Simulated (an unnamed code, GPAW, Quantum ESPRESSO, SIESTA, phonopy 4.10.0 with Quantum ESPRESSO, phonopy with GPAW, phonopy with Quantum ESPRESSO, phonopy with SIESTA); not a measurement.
**NaSrH3 (Pm-3m): zone-centre modes from displaced atoms**

Aim: the zone-centre modes of NaSrH3 (Pm-3m) from the forces on displaced atoms, in more than one program.

Calculated with Quantum ESPRESSO 7.5; DFT LDA, scalar-relativistic, plane waves, PseudoDojo norm-conserving pseudopotentials (first level).

The structure was built from a prototype and need not be the compound's stable phase.

## Step 1: Set-up

It takes space group Pm-3m (No. 221, cubic). The conventional cell has a = 4.959 Å, b = 4.959 Å, c = 4.959 Å, α = 90.00°, β = 90.00°, γ = 90.00°. Nearest to Na lie 12 H at 3.51 Å. Nearest to Sr lie 6 H at 2.48 Å. H has 2 Sr at 2.48 Å nearest. Farther neighbours are not listed.

## Step 2: A probe with smearing

A cheap run with smearing and empty bands tells whether the crystal has a gap, which sets the smearing width and the k meshes later on.

This step: DFT LDA, scalar-relativistic, plane waves, PAW; PAW set soft_1 (unnamed code).

input.yaml

```yaml
crystal:
  lattice:
    - [4.9588, 0.0, 0.0]
    - [0.0, 4.9588, 0.0]
    - [0.0, 0.0, 4.9588]
  atoms:
    - { symbol: Na, position: [0.0, 0.0, 0.0] }
    - { symbol: Sr, position: [0.5, 0.5, 0.5] }
    - { symbol: H, position: [0.5, 0.5, 0.0] }
    - { symbol: H, position: [0.5, 0.0, 0.5] }
    - { symbol: H, position: [0.0, 0.5, 0.5] }
kpoints:
  mp_grid: { grid: [4, 4, 4] }
hamiltonian:
  xc: lda
  pseudopotentials: { kind: paw, paw: { folder: soft_1 }, xc_functional: pbe }
scf:
  occupations: { method: gaussian, width: 0.1 }
output:
  forces: true
  stress: true
  eigenvalues: true
```

Started as:

```sh
$ dft run input.yaml --threads 4 --pin off --max-ram 9216MiB --backend cpu --events-out ev --progress --plain --runs-dir out
```

Numbers of over 12 decimals in the logs are rounded to 6 here.

The program printed:

```text
Engine: dft, x86_64-unknown-linux-gnu
Pseudopotentials: kind: paw
Pseudopotential: Na, paw, valence charge 9, recommended cutoff 420 eV (normal), soft_1/Na.paw
Pseudopotential: Sr, paw, valence charge 10, recommended cutoff 420 eV (normal), soft_1/Sr.paw
Pseudopotential: H, paw, valence charge 1, recommended cutoff 420 eV (normal), soft_1/H.paw
Functional definition: SPW92
  exchange = slater_x
  correlation = pw_c
Crystal: 5 atoms, lattice volume = 121.935 Å³
Basis set: ecut = 420 eV, 2373 PW (Γ)
Bands: 16, of which v1, the nominal top of the filled ones, is band 11 counted from 1 (10 counted from 0)
Symmetry: 48 space group operations
Space group: Pm-3m (ITA 221), of the structure as read, at distance tolerance 5.0e-5 Å
k-points: 10 of 64
Non-local potential: Na, projectors of the file, l = 0: 3, l = 1: 2, l = 2: 1
Non-local potential: Sr, projectors of the file, l = 0: 3, l = 1: 2, l = 2: 2
[...]
Σ components = -4958.173790   (vs F -4958.173790, Δ=0.00e0)
--- Forces (eV/Å), atoms counted from 1 ---
  atom   1  Na    -0.00000000    -0.00000000    -0.00000000
  atom   2  Sr     0.00000000    -0.00000000     0.00000000
  atom   3  H      0.00000000     0.00000000     0.00000000
  atom   4  H     -0.00000000    -0.00000000     0.00000000
  atom   5  H      0.00000000    -0.00000000     0.00000000
  max |Σ_I F_I| component: 1.97e-30 eV/Å
--- Stress (GPa, compression-positive) ---
       -3.639485       0.000000      -0.000000
        0.000000      -3.639485       0.000000
        0.000000       0.000000      -3.639485
  P = ⅓ Tr σ = -3.6395 GPa (-36.395 kbar)
--- Band table (eV; the first three rows and the last of 10) ---
  k-point 0: bands = [... 7 lower, -15.3971, -2.6579, -0.5597, -0.5597, 4.6508, 5.4208, 5.4208, 5.4208]
  k-point 1: bands = [... 7 lower, -15.3961, -2.3218, -0.5540, -0.5046, 3.6988, 4.9689, 4.9689, 6.1880]
  k-point 2: bands = [... 7 lower, -15.3950, -1.8390, -0.7510, -0.4469, 3.5932, 4.6886, 4.6886, 5.7355]
  k-point 9: bands = [... 7 lower, -15.4398, -0.0412, -0.0412, -0.0412, 2.8294, 2.8294, 2.8294, 4.0850]
[key lines of the parts left out:]
SCF converged after 8 iterations
Free energy (F): -4958.173790 eV
Fermi energy:    0.903845 eV
```

Run time: 2.4 s. Hardware: 4 threads of Intel Xeon at 2.70GHz, shared host; peak memory 0.34 GiB.

Numbers from this step:

| Item | Value |
| --- | --- |
| pressure | -3.639 GPa |
| gap on the k-mesh | 1.890 eV |
| volume per atom | 24.39 Å³ |

A gap of 1.9 eV opens on this mesh, so the crystal is taken as an insulator; the start stands at -3.6 GPa.

## Step 3: The level's own cell, Quantum ESPRESSO LDA

A level has its own equilibrium cell, which is sought here; levels that aren't relaxed below take the first one's cell. Plane waves with PseudoDojo NC potentials: the basis doesn't move with the atoms and converges with the cutoff.

This step: DFT LDA, scalar-relativistic, plane waves, PseudoDojo norm-conserving pseudopotentials (Quantum ESPRESSO 7.5).

relax.py

```python
import os
import numpy as np
from ase.io import read, write
from ase.calculators.espresso import Espresso, EspressoProfile
from ase.constraints import FixSymmetry
from ase.optimize import BFGS
from ase.filters import FrechetCellFilter

def calculator(label):
    return Espresso(profile=EspressoProfile(command='mpirun -n 4 pw.x -nk 4', pseudo_dir=os.path.abspath('pseudo')), directory=label,
                    pseudopotentials={'Na': 'Na.upf', 'Sr': 'Sr.upf', 'H': 'H.upf'}, kpts=(6, 6, 6),
                    input_data=dict(ecutwfc=92.0, ecutrho=368.0, occupations='smearing', smearing='gaussian', degauss=0.002, conv_thr=1e-10,
                                    mixing_beta=0.7, electron_maxstep=200, tprnfor=True, tstress=True))

atoms = read('POSCAR')
atoms.set_constraint(FixSymmetry(atoms, symprec=1e-3))
atoms.calc = calculator('relax')
opt = BFGS(FrechetCellFilter(atoms), trajectory='relax.traj')
if not opt.run(fmax=0.002, steps=80):
    raise RuntimeError('relaxation not converged')
print('cell', atoms.cell.cellpar().round(4), 'volume per atom', round(atoms.get_volume() / len(atoms), 4))
```

POSCAR

```
Na Sr H 
 1.0000000000000000
     4.9588000000000001    0.0000000000000000    0.0000000000000000
     0.0000000000000000    4.9588000000000001    0.0000000000000000
     0.0000000000000000    0.0000000000000000    4.9588000000000001
 Na  Sr  H  
   1   1   3
Direct
  0.0000000000000000  0.0000000000000000  0.0000000000000000
  0.5000000000000000  0.5000000000000000  0.5000000000000000
  0.5000000000000000  0.5000000000000000  0.0000000000000000
  0.5000000000000000  0.0000000000000000  0.5000000000000000
  0.0000000000000000  0.5000000000000000  0.5000000000000000
```

Started as:

```sh
$ python relax.py
```

The program printed:

```text
[clock times left out]
Step          Energy          fmax
BFGS:    0    -2220.994436        0.555503
BFGS:    1    -2221.007546        0.546535
BFGS:    2    -2221.261738        0.292164
BFGS:    3    -2221.345630        0.022754
BFGS:    4    -2221.346090        0.002246
BFGS:    5    -2221.346092        0.000018
cell [ 4.5823  4.5823  4.5823 90.     90.     90.    ] volume per atom 19.2437
```

Relaxation path:

| step | energy less that of the first step (eV) | volume (Å³) |
| --- | --- | --- |
| 1 | 0.0000 | 121.94 |
| 2 | -0.0131 | 121.36 |
| 3 | -0.2673 | 107.63 |
| 4 | -0.3512 | 95.46 |
| 5 | -0.3517 | 96.29 |
| 6 | -0.3517 | 96.22 |

| conventional cell, symmetrised | before | after | change |
| --- | --- | --- | --- |
| a (Å) | 4.959 | 4.582 | -7.6 % |
| b (Å) | 4.959 | 4.582 | -7.6 % |
| c (Å) | 4.959 | 4.582 | -7.6 % |
| volume (Å³/atom) | 24.39 | 19.24 | -21.1 % |

The relaxed structure:

```cif
data_structure
_symmetry_space_group_name_H-M 'P 1'
_symmetry_Int_Tables_number 1
_cell_length_a 4.5823
_cell_length_b 4.5823
_cell_length_c 4.5823
_cell_angle_alpha 90.000
_cell_angle_beta 90.000
_cell_angle_gamma 90.000
_cell_volume 96.22
loop_
_atom_site_label
_atom_site_type_symbol
_atom_site_fract_x
_atom_site_fract_y
_atom_site_fract_z
_atom_site_occupancy
Na1 Na 0.00000 0.00000 0.00000 1
Sr2 Sr 0.50000 0.50000 0.50000 1
H3 H 0.50000 0.50000 0.00000 1
H4 H 0.50000 0.00000 0.50000 1
H5 H 0.00000 0.50000 0.50000 1
```

Worked out from the results:

```
volume per atom : 19.24 Å³
```

The cutoff is raised for this step, since the stress converges more slowly than the forces and a low one would shrink the cell.

## Step 4: Forces on displaced atoms, Quantum ESPRESSO LDA (own cell)

At the zone centre all cells move alike, so single atoms of the unit cell are moved, by 0.01 Å along the few directions that symmetry leaves unlike.

forces.py

```python
import os
import numpy as np
from ase.io import read, write
from ase.calculators.espresso import Espresso, EspressoProfile
from glob import glob

def calculator(label):
    return Espresso(profile=EspressoProfile(command='mpirun -n 4 pw.x -nk 4', pseudo_dir=os.path.abspath('pseudo')), directory=label,
                    pseudopotentials={'Na': 'Na.upf', 'Sr': 'Sr.upf', 'H': 'H.upf'}, kpts=(6, 6, 6),
                    input_data=dict(ecutwfc=76.0, ecutrho=304.0, occupations='smearing', smearing='gaussian', degauss=0.002, conv_thr=1e-10,
                                    mixing_beta=0.7, electron_maxstep=200, tprnfor=True, tstress=False))

forces = []
for name in sorted(glob('POSCAR-*')):
    atoms = read(name, format='vasp')
    atoms.calc = calculator(name.replace('POSCAR', 'disp'))
    forces.append(atoms.get_forces())
    print(name, 'energy', round(atoms.get_potential_energy(), 6), 'eV  largest force', round(float(abs(forces[-1]).max()), 5), 'eV/A', flush=True)
np.save('forces.npy', np.array(forces))
```

POSCAR

```
Na Sr H 
 1.0000000000000000
     4.5823277999999990    0.0000000000000000    0.0000000000000000
     0.0000000000000000    4.5823277999999990    0.0000000000000000
     0.0000000000000000    0.0000000000000000    4.5823277999999990
 Na  Sr  H  
   1   1   3
Direct
  0.0000000000000000  0.0000000000000000  0.0000000000000000
  0.5000000000000000  0.5000000000000000  0.5000000000000000
  0.5000000000000000  0.5000000000000000  0.0000000000000000
  0.5000000000000000  0.0000000000000000  0.5000000000000000
  0.0000000000000000  0.5000000000000000  0.5000000000000000
```

displace.py

```python
import phonopy
from phonopy.interface.calculator import read_crystal_structure, write_supercells_with_displacements

cell, info = read_crystal_structure('POSCAR', interface_mode='vasp')
ph = phonopy.Phonopy(cell, supercell_matrix=[1, 1, 1], primitive_matrix='P')
ph.generate_displacements(distance=0.01)
write_supercells_with_displacements('vasp', ph.supercell, ph.supercells_with_displacements)
ph.save('phonopy_disp.yaml')
print(len(ph.supercells_with_displacements), 'displaced supercells of', len(ph.supercell), 'atoms')
```

Started as:

```sh
$ python displace.py
$ python forces.py
```

The program printed:

```text
POSCAR-001 energy -2221.341392 eV  largest force 0.00857 eV/A
POSCAR-002 energy -2221.341036 eV  largest force 0.06895 eV/A
POSCAR-003 energy -2221.341239 eV  largest force 0.04312 eV/A
```

The largest force components lie between 0.0086 and 0.069 eV/Å.

## Step 5: From forces to phonons, Quantum ESPRESSO LDA (own cell)

Forces over shifts give the constants, symmetry fills in the rest, and the drift of the forces is removed so that the acoustic modes vanish at Γ.

phonons.py

```python
import numpy as np
import phonopy

ph = phonopy.load('phonopy_disp.yaml', produce_fc=False, is_nac=False)
f = np.load('forces.npy')
ph.forces = f - f.mean(axis=1, keepdims=True)
ph.produce_force_constants()
ph.symmetrize_force_constants()
ph.run_qpoints([[0, 0, 0]])
print('THz', np.round(ph.qpoints.frequencies[0], 3))
ph.set_irreps([0, 0, 0], degeneracy_tolerance=0.05)
ph.show_irreps()
```

Started as:

```sh
$ python phonons.py
```

The program printed:

```text
THz [-11.602 -11.602 -11.602  -9.466  -9.466  -9.466  -0.      0.      0.
   5.088   5.088   5.088  38.675  38.675  38.675]

-------------------------------
  Irreducible representations
-------------------------------
q-point: [0. 0. 0.]
Point group: m-3m
Point group at q-point: m-3m

Original rotation matrices:

     1         2         3         4         5         6
 --------  --------  --------  --------  --------  --------
  1  0  0  -1  0  0   0 -1  0   0  1  0  -1  0  0   1  0  0
  0  1  0   0 -1  0   1  0  0  -1  0  0   0 -1  0   0  1  0
  0  0  1   0  0 -1   0  0  1   0  0 -1   0  0  1   0  0 -1

     7         8         9        10        11        12
 --------  --------  --------  --------  --------  --------
  0  1  0   0 -1  0   1  0  0  -1  0  0   0 -1  0   0  1  0
 -1  0  0   1  0  0   0 -1  0   0  1  0  -1  0  0   1  0  0
  0  0  1   0  0 -1   0  0 -1   0  0  1   0  0 -1   0  0  1

    13        14        15        16        17        18
 --------  --------  --------  --------  --------  --------
 -1  0  0   1  0  0   0  1  0   0 -1  0   0  0  1   0  0 -1
  0  1  0   0 -1  0   1  0  0  -1  0  0   1  0  0  -1  0  0
  0  0 -1   0  0  1   0  0 -1   0  0  1   0  1  0   0 -1  0

    19        20        21        22        23        24
 --------  --------  --------  --------  --------  --------
  0  0  1   0  0 -1   0  0  1   0  0 -1   0  0  1   0  0 -1
  0 -1  0   0  1  0  -1  0  0   1  0  0   0  1  0   0 -1  0
  1  0  0  -1  0  0   0 -1  0   0  1  0  -1  0  0   1  0  0

    25        26        27        28        29        30
 --------  --------  --------  --------  --------  --------
  0  0 -1   0  0  1   0  0 -1   0  0  1   0  0 -1   0  0  1
  1  0  0  -1  0  0   0 -1  0   0  1  0  -1  0  0   1  0  0
  0 -1  0   0  1  0  -1  0  0   1  0  0   0  1  0   0 -1  0

    31        32        33        34        35        36
 --------  --------  --------  --------  --------  --------
  0  0 -1   0  0  1   0  1  0   0 -1  0   1  0  0  -1  0  0
[...]
37        38        39        40        41        42
 --------  --------  --------  --------  --------  --------
[...]
43        44        45        46        47        48
 --------  --------  --------  --------  --------  --------
[...]
Transformation matrix:

 1.000  0.000  0.000
 0.000  1.000  0.000
 0.000  0.000  1.000

Rotation matrices after transformation matrix:

     E         i        C4        S4       C4^2       sgh
 --------  --------  --------  --------  --------  --------
[...]
C4        S4       C4^2       sgh       C2        sgd
 --------  --------  --------  --------  --------  --------
[...]
C4^2       sgh       C2        sgd       C3        S6
 --------  --------  --------  --------  --------  --------
[...]
C2        sgd       C3        S6        C4        S4
 --------  --------  --------  --------  --------  --------
[...]
C3        S6        C2        sgd       C3        S6
 --------  --------  --------  --------  --------  --------
[...]
C4        S4        C3        S6        C4        S4
 --------  --------  --------  --------  --------  --------
[...]
0  1  0   0 -1  0   0  0  1   0  0 -1   0  0  1   0  0 -1
  1  0  0  -1  0  0   1  0  0  -1  0  0   0 -1  0   0  1  0

    C3        S6        C2        sgd       C3        S6
 --------  --------  --------  --------  --------  --------
  0 -1  0   0  1  0  -1  0  0   1  0  0   0 -1  0   0  1  0
  0  0  1   0  0 -1   0  0  1   0  0 -1   0  0 -1   0  0  1
 -1  0  0   1  0  0   0  1  0   0 -1  0   1  0  0  -1  0  0

    C2        sgd       C3        S6        C4        S4
 --------  --------  --------  --------  --------  --------
 -1  0  0   1  0  0   0  1  0   0 -1  0   1  0  0  -1  0  0
  0  0 -1   0  0  1   0  0 -1   0  0  1   0  0 -1   0  0  1
  0 -1  0   0  1  0  -1  0  0   1  0  0   0  1  0   0 -1  0

Character table:

  1 ( -11.602): T2u
    ( 3,   0.0) ( 3, 180.0) ( 1, 180.0) ( 1,   0.0) ( 1, 180.0) ( 1,   0.0)
    ( 1, 180.0) ( 1,   0.0) ( 1, 180.0) ( 1,   0.0) ( 1,   0.0) ( 1, 180.0)
    ( 1, 180.0) ( 1,   0.0) ( 1,   0.0) ( 1, 180.0) ( 0,   0.0) ( 0,   0.0)
    ( 1,   0.0) ( 1, 180.0) ( 0,   0.0) ( 0,   0.0) ( 1, 180.0) ( 1,   0.0)
    ( 0,   0.0) ( 0,   0.0) ( 1,   0.0) ( 1, 180.0) ( 0,   0.0) ( 0,   0.0)
    ( 1, 180.0) ( 1,   0.0) ( 0,   0.0) ( 0,   0.0) ( 1, 180.0) ( 1,   0.0)
    ( 0,   0.0) ( 0,   0.0) ( 1,   0.0) ( 1, 180.0) ( 0,   0.0) ( 0,   0.0)
    ( 1,   0.0) ( 1, 180.0) ( 0,   0.0) ( 0,   0.0) ( 1, 180.0) ( 1,   0.0)

  4 (  -9.466): T1u
    ( 3,   0.0) ( 3, 180.0) ( 1,   0.0) ( 1, 180.0) ( 1, 180.0) ( 1,   0.0)
    ( 1,   0.0) ( 1, 180.0) ( 1, 180.0) ( 1,   0.0) ( 1, 180.0) ( 1,   0.0)
    ( 1, 180.0) ( 1,   0.0) ( 1, 180.0) ( 1,   0.0) ( 0,   0.0) ( 0,   0.0)
    ( 1, 180.0) ( 1,   0.0) ( 0,   0.0) ( 0,   0.0) ( 1,   0.0) ( 1, 180.0)
    ( 0,   0.0) ( 0,   0.0) ( 1, 180.0) ( 1,   0.0) ( 0,   0.0) ( 0,   0.0)
    ( 1,   0.0) ( 1, 180.0) ( 0,   0.0) ( 0,   0.0) ( 1,   0.0) ( 1, 180.0)
    ( 0,   0.0) ( 0,   0.0) ( 1, 180.0) ( 1,   0.0) ( 0,   0.0) ( 0,   0.0)
    ( 1, 180.0) ( 1,   0.0) ( 0,   0.0) ( 0,   0.0) ( 1,   0.0) ( 1, 180.0)

  7 (  -0.000): T1u
[...]
10 (   5.088): T1u
[...]
13 (  38.675): T1u
    ( 3,   0.0) ( 3, 180.0) ( 1,   0.0) ( 1, 180.0) ( 1, 180.0) ( 1,   0.0)
    ( 1,   0.0) ( 1, 180.0) ( 1, 180.0) ( 1,   0.0) ( 1, 180.0) ( 1,   0.0)
    ( 1, 180.0) ( 1,   0.0) ( 1, 180.0) ( 1,   0.0) ( 0,   0.0) ( 0,   0.0)
    ( 1, 180.0) ( 1,   0.0) ( 0,   0.0) ( 0,   0.0) ( 1,   0.0) ( 1, 180.0)
    ( 0,   0.0) ( 0,   0.0) ( 1, 180.0) ( 1,   0.0) ( 0,   0.0) ( 0,   0.0)
    ( 1,   0.0) ( 1, 180.0) ( 0,   0.0) ( 0,   0.0) ( 1,   0.0) ( 1, 180.0)
    ( 0,   0.0) ( 0,   0.0) ( 1, 180.0) ( 1,   0.0) ( 0,   0.0) ( 0,   0.0)
    ( 1, 180.0) ( 1,   0.0) ( 0,   0.0) ( 0,   0.0) ( 1,   0.0) ( 1, 180.0)
```

Worked out from the results:

```
highest optical zone-centre mode (no LO-TO term) : 1290 cm⁻¹
lowest optical zone-centre mode                  : -387.0 cm⁻¹
```

No LO-TO term; unit eigenvectors of the mass-weighted matrix. The modes at Γ (shares of kinetic energy by element, %) (negative means imaginary):

| mode | frequency (cm⁻¹) | symmetry | Na % | Sr % | H % |
| --- | --- | --- | --- | --- | --- |
| 1 | -387.0 | T2u | 0 | 0 | 100 |
| 2 | -387.0 | T2u | 0 | 0 | 100 |
| 3 | -387.0 | T2u | 0 | 0 | 100 |
| 4 | -315.7 | T1u | 20 | 1 | 79 |
| 5 | -315.7 | T1u | 20 | 1 | 79 |
| 6 | -315.7 | T1u | 20 | 1 | 79 |
| 7 | 0.0 | T1u | 20 | 77 | 3 |
| 8 | 0.0 | T1u | 20 | 77 | 3 |
| 9 | 0.0 | T1u | 20 | 77 | 3 |
| 10 | 169.7 | T1u | 60 | 21 | 19 |
| 11 | 169.7 | T1u | 60 | 21 | 19 |
| 12 | 169.7 | T1u | 60 | 21 | 19 |
| 13 | 1290.0 | T1u | 0 | 1 | 99 |
| 14 | 1290.0 | T1u | 0 | 1 | 99 |
| 15 | 1290.0 | T1u | 0 | 1 | 99 |

Displacements in mode 1 (-387.0 cm⁻¹), the largest set to 1:
```
Na1  0.00  0.00  0.00
Sr2  0.00  0.00  0.00
H3  -0.11  1.00  0.00
H4   0.11  0.00 -0.97
H5   0.00 -1.00  0.97
```

Displacements in mode 14 (1290.0 cm⁻¹), the largest set to 1:
```
Na1  0.00  0.00  0.00
Sr2  0.00 -0.01  0.00
H3   0.00 -0.02  0.01
H4   0.00  1.00  0.00
H5   0.00 -0.02  0.00
```

The lowest optical mode at Γ is imaginary, 387i cm⁻¹.

## Step 6: Displaced cells, SIESTA LDA TZP

Strictly confined atomic orbitals (TZP) keep the basis small; forces then carry an error of the basis and a ripple from the real-space grid.

This step: DFT LDA, numerical atomic orbitals (TZP), PseudoDojo norm-conserving pseudopotentials converted to PSML (SIESTA 5.4.2).

forces.py

```python
import os
import numpy as np
from ase.io import read, write
from ase.units import Rydberg
from ase.calculators.siesta import Siesta
from ase.calculators.siesta.parameters import Species
from glob import glob

def calculator(label):
    return Siesta(label='siesta', directory=label, command='mpirun -n 4 siesta < PREFIX.fdf > PREFIX.out', xc='PW92', basis_set='TZP',
                  energy_shift=0.005 * Rydberg, mesh_cutoff=800 * Rydberg, spin='non-polarized', pseudo_path=os.path.abspath('pseudo'), symlink_pseudos=True,
                  species=[Species(symbol=e, basis_set='TZP', pseudopotential=e + '.psml') for e in ['Na', 'Sr', 'H']],
                  fdf_arguments={'kgrid.MonkhorstPack': ['6 0 0 0.0', '0 6 0 0.0', '0 0 6 0.0'], 'SCF.DM.Tolerance': 1e-6, 'MaxSCFIterations': 200, 'SCF.MustConverge': True,
                                 'ElectronicTemperature': '0.01 eV', 'SCF.Mixer.Weight': 0.2, 'SCF.Mixer.History': 8, 'Diag.ParallelOverK': True,
                                 'Grid.CellSampling': ['0.5 0.5 0.0', '0.5 0.0 0.5', '0.0 0.5 0.5']})

forces = []
for name in sorted(glob('POSCAR-*')):
    atoms = read(name, format='vasp')
    atoms.calc = calculator(name.replace('POSCAR', 'disp'))
    forces.append(atoms.get_forces())
    print(name, 'energy', round(atoms.get_potential_energy(), 6), 'eV  largest force', round(float(abs(forces[-1]).max()), 5), 'eV/A', flush=True)
np.save('forces.npy', np.array(forces))
```

POSCAR is that of step 4.

displace.py is that of step 4.

Started as:

```sh
$ python displace.py
$ python forces.py
```

The program printed:

```text
POSCAR-001 energy -2219.369768 eV  largest force 0.00896 eV/A
POSCAR-002 energy -2219.369313 eV  largest force 0.08937 eV/A
POSCAR-003 energy -2219.369558 eV  largest force 0.05848 eV/A
```

Worked out from the results:

| Item | Value |
| --- | --- |
| net force left over, by displaced cell | 4.00e-5, 3.20e-4, 3.00e-5 eV/Å |

The largest force components lie between 0.0090 and 0.089 eV/Å.

[end of part 1 of 2]

[Host names and launcher messages were left out of these logs when they were recorded.]

[Logs are printed without paths, hosts, clocks, repeated set-up lines and the standing remarks that a program may print on its own settings, such as how far it seeks lower states.]

[Hosts, paths, dates, database ids (printed as entryN), source tags and the programs' standing remarks are cut or masked in the printed files.]
